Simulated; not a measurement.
## O on Ag(110), shortbridge start, 2x2 cell: work function, bands and core levels

What would XPS and UPS show for O on Ag(110), shortbridge start, 2x2 cell? Spin–orbit coupling is left out of the bands throughout.

Main program and level: unnamed code; DFT, PBE, plane-wave PAW, scalar-relativistic; PAW set soft_1.

### Step 1. Starting point

The cell holds 5 atoms: 5 Ag. Its edges and angles: a = 4.150 Å, b = 2.934 Å, c = 20.869 Å, α = 90.0°, β = 90.0°, γ = 90.0°. It derives from Ag. Vacuum lies along c.

### Step 2. The clean face

The clean face is the reference for what the added atoms change.

The input, input.yaml:

```yaml
crystal:
  lattice:
    - [4.15, 0.0, 0.0]
    - [0.0, 2.9344931419, 0.0]
    - [0.0, 0.0, 20.8689862838]
  atoms:
    - { symbol: Ag, position: [0.0, 0.0, 0.64061503] }
    - { symbol: Ag, position: [0.5, 0.5, 0.570307515] }
    - { symbol: Ag, position: [0.0, 0.0, 0.5] }
    - { symbol: Ag, position: [0.5, 0.5, 0.429692485] }
    - { symbol: Ag, position: [0.0, 0.0, 0.35938497] }
kpoints:
  mp_grid: { grid: [10, 14, 1] }
scf:
  occupations: { method: fermi_dirac, width: 0.05 }
  n_extra_bands: 12
hamiltonian:
  xc: pbe
  pseudopotentials: { kind: paw, paw: { folder: soft_1 } }
output:
  forces: true
  write_potential: true
  volumetric_format: []
  dos:
    projected: true
    de: 0.05
    e_range: [-30, 12]
    method: { smearing: { sigma: 0.1, scheme: gaussian } }
efield:
  axis: 3
  dipole_correction: true
relax:
  f_tol: 0.03
  max_steps: 50
  constraints: [{ sites: [2, 3, 4] }]
```

On the command line:

```
dft run input.yaml --threads 8 --pin off --max-ram 40960MiB --backend cuda --events-out ev --progress --plain --runs-dir out
```

Numbers of over 12 decimals in the logs are rounded to 6 here.

The log of the run:

```text
The last accepted step is kept in <dir> (removed where the run ends without a failure and the disk answers)
scf.n_extra_bands = 12 over 48 filled bands (N_el = 95.0): the run solves 60 bands
Engine: dft, aarch64-unknown-linux-gnu
Pseudopotentials: kind: paw
Pseudopotential: Ag, paw, valence charge 19, recommended cutoff 420 eV (normal), soft_1/Ag.paw
Functional definition: PBE
  parameter kappa = 0.804
  parameter beta = 0.066725
  exchange = pbe_x(kappa = kappa, mu = beta*pi^2/3)
  correlation = pbe_c(beta = beta)
[...]
Crystal: 5 atoms, lattice volume = 254.146 Å³
Basis set: ecut = 420 eV, 4937 PW (Γ), exchange–correlation on 60×40×288 points (8 copies of the dense FFT grid, shifted against one another)
Bands: 60, of which v1, the nominal top of the filled ones, is band 48 counted from 1 (47 counted from 0)
Symmetry: 4 space group operations
k-points: 48 of 140
Non-local potential: Ag, projectors of the file, l = 0: 3, l = 1: 2, l = 2: 2, l = 3: 1
PAW form: soft (Blöchl's): semilocal exchange-correlation on the pseudo side does not see the compensation charge
PAW one-centre angular grid: Ag, 590 points (default); XC on 64 Gauss nodes
Initial density: superposition of atomic densities (neutral atoms: chi_scale 0, normalization atom)
Initial wavefunctions: pseudopotential atomic-orbital guess
[...]
Functional: x = pbe(κ = 0.804, μ = 0.219515), c = pbe(β = 0.066725)
SCF iter   1: F=—  HF=-37952.627470 eV  |F-HF|=—  |Δ(HF+E_count)|=         —  Δρ=3.35e-2  dr2=3.49e0  ethr=3.10e-3  p=0.000 e·Å  D=9.79e-14 V/Å  ΔV_dip=-0.00 eV  dr2_dipole=6.73e-9  V_vac-E_F(+/−)=4.58/4.58 eV  ⟨swp⟩=8.1  Hψ=12704  notcnv=0  defer=35
efield: sawtooth ramp at fractional position 0.9500 (placed from the atoms, in the widest stretch of the axis that holds none; the zero of the levels goes with the place), width 0.1000; the density the first Hamiltonian is built on has a dipole p = 0.000 e·Å; the dipole correction subtracts the counter field D = 9.79e-14 V/Å, which shifts the + side's vacuum level by -0.00 eV against the − side's; the planar-averaged density in the ramp window peaks in size at 2.6e-6 e/Å³
preconditioner: auto → LDOS  [metal: Δε(μ)=0.051 eV  Ē_g=9.101 eV  σ=0.050 eV  W_gap=0.24  n_scr=46 (ndim 8)  ℏωp=17.3 eV  f_vac=0.588  D(μ)=1.96/eV (n_scr^D=6)  β→1.0]
SCF iter   2: F=—  HF=-37952.964226 eV  |F-HF|=—  |Δ(HF+E_count)|=   3.37e-1  Δρ=4.47e-2  dr2=4.25e0  ethr=3.10e-3  p=-0.000 e·Å  D=-7.38e-6 V/Å  ΔV_dip=0.00 eV  dr2_dipole=8.25e-9  V_vac-E_F(+/−)=4.20/4.20 eV  ⟨swp⟩=2.7  Hψ=6277  notcnv=0  defer=168
[...]
SCF iter   6: F=-37951.704280 eV  HF=-37951.704282 eV  |F-HF|=2.92e-6  |Δ(HF+E_count)|=   7.46e-5  Δρ=6.23e-5  dr2=1.66e-5  ethr=2.37e-8  p=-0.000 e·Å  D=-1.16e-7 V/Å  ΔV_dip=0.00 eV  dr2_dipole=9.99e-15  V_vac-E_F(+/−)=4.20/4.20 eV  ⟨swp⟩=15.8  Hψ=26608  notcnv=0
SCF 1 converged in 6 iterations: F = -37951.704280 eV  dr2 = 1.66e-5
  greatest PAW one-centre occupation: 1.001 electrons in one spin orbital (limit 2), on the Ag atom at site 3 (counted from 0), in its partial waves of l = 0
relax step   1: F+E_penalty+E_count = -37951.70427958 eV  Δ(F+E_penalty+E_count) = +0.000e0 eV  max|allowed force component| = 2.656e-1 eV/Å  Δτ_max = 0.0000 Å  (6 SCF iters, dr2 threshold 2.25e-5 eV, accepted)
[...]
iter 1 solved again at ethr=6.56e-6 eV; its pass at ethr=3.10e-3 eV (dr2=6.23e-3 eV) is discarded
SCF iter   1: F=—  HF=-37951.719171 eV  |F-HF|=—  |Δ(HF+E_count)|=         —  Δρ=1.42e-3  dr2=5.06e-3  ethr=6.56e-6  p=0.000 e·Å  D=5.95e-7 V/Å  ΔV_dip=-0.00 eV  dr2_dipole=5.36e-7  V_vac-E_F(+/−)=4.20/4.20 eV  ⟨swp⟩=2.2  Hψ=9888  notcnv=0  defer=240
efield: sawtooth ramp at fractional position 0.9500 (handed on by an earlier solve), width 0.1000; the density the first Hamiltonian is built on has a dipole p = 0.000 e·Å; the dipole correction subtracts the counter field D = 5.95e-7 V/Å, which shifts the + side's vacuum level by -0.00 eV against the − side's; the planar-averaged density in the ramp window peaks in size at 2.9e-6 e/Å³
preconditioner: auto → LDOS  [metal: Δε(μ)=0.023 eV  Ē_g=9.383 eV  σ=0.050 eV  W_gap=0.11  n_scr=46 (ndim 8)  ℏωp=17.3 eV  f_vac=0.591  D(μ)=1.92/eV (n_scr^D=6)  β→1.0]
[...]
SCF 2 converged in 5 iterations: F = -37951.720541 eV  dr2 = 8.27e-7
[...]
relax step   2: F+E_penalty+E_count = -37951.72054097 eV  Δ(F+E_penalty+E_count) = -1.626e-2 eV  max|allowed force component| = 1.665e-2 eV/Å  Δτ_max = 0.0803 Å  (5 SCF iters, dr2 threshold 4.41e-6 eV, accepted)
[...]
SCF 3 converged in 4 iterations: F = -37951.720541 eV  dr2 = 1.21e-9
relax step   3: F+E_penalty+E_count = -37951.72054140 eV  Δ(F+E_penalty+E_count) = -4.270e-7 eV  max|allowed force component| = 1.650e-2 eV/Å  Δτ_max = 0.0000 Å  (4 SCF iters, accepted)
[...]
SCF converged after 4 iterations
Free energy (F): -37951.720541 eV
Harris-Foulkes:  -37951.720541 eV  (|F-HF|=2.21e-9)
Internal energy: -37951.705466 eV  (E = F + TS)
E sigma→0 (E₀):  -37951.713004 eV
Entropy (-TS):   -0.015076 eV (-3.015 meV/atom)
Fermi energy:    2.983538 eV
Dipole field:    D = -0.000974 V/Å  (p = -0.001368 e·Å, saw-weighted, corrected)
Work function:   Φ+ = 4.2247 eV   Φ− = 4.2044 eV
Levels:          The Fermi level and band energies are counted from a zero that moves with the ramp; work functions are not
--- Per-component energies (eV) ---
  E_band       = -2507.856898
  E_kinetic    = 2337.239698
  E_local      = -111071.403968  (includes V_loc(G=0)·N_el)
  E_nonlocal   = 160.186554
  E_hartree    = 54786.864646
  E_xc         = -791.479803
  E_vxc        = -1001.172723  (∫ρ·V_xc dr)
  E_paw        = -19780.221362  (= ΣΔE_a)
  E_vpaw       = -2506.432796  (= ΣTr[D̂ρ^β])
  E_aug_tail   = 0.001956  (compensation charges beyond the density's cutoff)
  E_efield     = 0.000001  (sawtooth field / dipole correction)
  E_vefield    = -0.000642  (∫n·V_field dr)
  E_ewald      = 36407.106813
  E_smearing   = -0.015076  (= −TS)
  E_closure    = 0.000000  (closes the sum)
  Σ components = -37951.720541   (vs F -37951.720541, Δ=0.00e0)
--- Forces (eV/Å), atoms counted from 1 ---
  atom   1  Ag    -0.00000000     0.00000000     0.01650484
  atom   2  Ag    -0.00000000     0.00000000     0.00487792
  atom   3  Ag    -0.00000000    -0.00000000    -0.08420419
  atom   4  Ag     0.00000000    -0.00000000    -0.21171649
  atom   5  Ag    -0.00000000     0.00000000     0.27454226
  max |Σ_I F_I| component: 4.33e-6 eV/Å
--- Band table (eV; the first three rows and the last of 48) ---
  k-point 0: bands = [... 44 lower, -0.0390, 0.0465, 0.2430, 1.5512, 3.7405, 5.6098, 6.0032, 7.2750, ... 8 higher]
  k-point 1: bands = [... 44 lower, -0.0528, 0.1246, 0.1773, 1.6281, 3.8470, 5.8244, 6.1022, 7.3652, ... 8 higher]
  k-point 2: bands = [... 44 lower, -0.0329, 0.0374, 0.2130, 1.8578, 4.1536, 6.3893, 6.4182, 7.6334, ... 8 higher]
  k-point 47: bands = [... 44 lower, 0.2215, 3.5947, 3.7515, 5.6396, 6.0289, 6.4970, 6.6340, 6.9972, ... 8 higher]
--- Relaxed structure (3 steps of the walk, 3 accepted, 0 SCFs on fresh bases) ---
  F+E_penalty+E_count = -37951.72054140 eV   max|allowed force component| = 1.650e-2 eV/Å
  atoms:
    - { symbol: Ag, position: [0, 0, 0.636766] }
    - { symbol: Ag, position: [0.5, 0.500000, 0.572490] }
    - { symbol: Ag, position: [0.0, 0.0, 0.5] }
    - { symbol: Ag, position: [0.5, 0.500000, 0.429692] }
    - { symbol: Ag, position: [0.0, 0.0, 0.359385] }
```

Run time: 3.6 s. Hardware: 1 × NVIDIA GB200 with 8 threads of Arm Neoverse V2, shared host; peak memory 1.4 GiB.

The steps of the relaxation:

```
step  energy less that of the first step (eV)  largest force component (eV/Å)
   1                                   0.0000                          0.2656
   2                                  -0.0163                          0.0166
   3                                  -0.0163                          0.0165
```

The run keeps the 4 symmetry operations that it works with, so distortions that break them were not tested.

The atoms that moved most (Å):

```
atom     dx     dy      dz  length
 Ag1  0.000  0.000  -0.080   0.080
 Ag2  0.000  0.000   0.046   0.046
```

The relaxed structure:

```cif
data_structure
_symmetry_space_group_name_H-M 'P 1'
_symmetry_Int_Tables_number 1
_cell_length_a 4.1500
_cell_length_b 2.9345
_cell_length_c 20.8690
_cell_angle_alpha 90.000
_cell_angle_beta 90.000
_cell_angle_gamma 90.000
_cell_volume 254.15
loop_
_atom_site_label
_atom_site_type_symbol
_atom_site_fract_x
_atom_site_fract_y
_atom_site_fract_z
_atom_site_occupancy
Ag1 Ag 0.00000 0.00000 0.63677 1
Ag2 Ag 0.50000 0.50000 0.57249 1
Ag3 Ag 0.00000 0.00000 0.50000 1
Ag4 Ag 0.50000 0.50000 0.42969 1
Ag5 Ag 0.00000 0.00000 0.35938 1
```

This step gave:

* free energy: -37951.7205 eV
* energy at zero smearing: -37951.7130 eV
* smearing term TS: 0.01508 eV
* Fermi energy: 2.984 eV
* symmetry operations: 4
* zero of energy: Fermi level
* share of occupied states in no projected shell: 0.0089 of the occupied states in the window
* DOS at the Fermi level: 1.906 states/eV/cell
* work function, upper face: 4.225 eV
* work function, lower face: 4.204 eV

Maxima picked by a test of local sharpness, so broad peaks and shoulders can be missing; peaks within 0.45 eV of a curve's cut are left out. Valence peaks, by row:

```
photon energy (eV)  binding energy (eV)  height (% of the maximum within 13 eV)  main shell  its share (%)
              21.2                  3.3                                     100       Ag 4d          99.96
               100                  3.3                                     100       Ag 4d          99.17
               150                  3.3                                     100       Ag 4d          99.12
              1487                 3.35                                     100       Ag 4d          99.58
              9252                  3.3                                     100       Ag 4d          95.12
              9252                  1.3                                   14.94       Ag 5s           60.1
```

From the Fermi level. The planar mean, electrostatic potential by z:

| z (Å) | planar mean, electrostatic potential (eV) |
| --- | --- |
| 0.0 | 4.21 |
| 0.5 | 4.21 |
| 1.0 | 4.20 |
| 1.5 | 4.20 |
| 2.0 | 4.20 |
| 2.5 | 4.20 |
| 3.0 | 4.20 |
| 3.5 | 4.20 |
| 4.0 | 4.20 |
| 4.5 | 4.19 |
| 5.0 | 4.16 |
| 5.5 | 4.05 |
| 6.0 | 3.64 |
| 6.5 | 2.02 |
| 7.0 | -2.97 |
| 7.5 | -4.56 |
| 8.0 | -5.01 |
| 8.5 | -5.10 |
| 9.0 | -5.01 |
| 9.5 | -5.23 |
| 10.0 | -5.21 |
| 10.5 | -5.01 |
| 11.0 | -4.82 |
| 11.5 | -4.98 |
| 12.0 | -5.21 |
| 12.5 | -6.41 |
| 13.0 | -5.52 |
| 13.5 | -4.41 |
| 14.0 | -0.897 |
| 14.5 | 3.05 |
| 15.0 | 3.90 |
| 15.5 | 4.13 |
| 16.0 | 4.20 |
| 16.5 | 4.22 |
| 17.0 | 4.22 |
| 17.5 | 4.22 |
| 18.0 | 4.22 |
| 18.5 | 4.22 |
| 19.0 | 4.22 |
| 19.5 | 4.22 |
| 20.0 | 4.22 |
| 20.5 | 4.22 |

The spectra weight each projected shell by its atomic cross section (Dirac–Hartree–Slater) and angular factor, for unpolarised light with the analyser at 60° from the beam. Broadening, on top of any smearing of the DOS itself: a Gaussian of 0.35 eV and a Lorentzian of 0.2 eV plus 0.08 times the binding energy (full widths), Fermi edge at 77 K. Each atom is damped by exp[−depth/(λ cos θ)], θ = 0° from the normal, λ from the universal curve. Curves are cut 10 eV under the photon energy, above any shell that the free atom's threshold puts out of reach, or at the lower edge of the window: 8.6 eV at 21.2 eV, 8.6 eV at 100 eV, 8.6 eV at 150 eV, 8.6 eV at 1486.7 eV and 8.6 eV at 9251.7 eV. Dipole terms alone, which is rough above 3 keV; no background, satellites or final-state effects.

Share of each shell in the spectrum's area (%), by photon energy:

```
shell  21.2 eV  100 eV  150 eV  1486.7 eV  9251.7 eV
Ag 5s      0.1     2.7     2.9        1.4       14.6
Ag 4d     99.9    97.3    97.1       98.6       85.2
```

At the Fermi level the DOS is 1.91 states/eV a cell.

(Part 1 of 4 ends here.)

[Logs are printed without paths, hosts, clocks, repeated set-up lines and the standing remarks that a program may print on its own settings, such as how far it seeks lower states.]

[Hosts, paths, dates, database ids (printed as entryN), source tags and the programs' standing remarks are cut or masked in the printed files.]

[Maps of the electrostatic potential energy from the program leave out the sawtooth potential of an applied field or a dipole correction, so their vacuum need not be flat; work functions include it.]
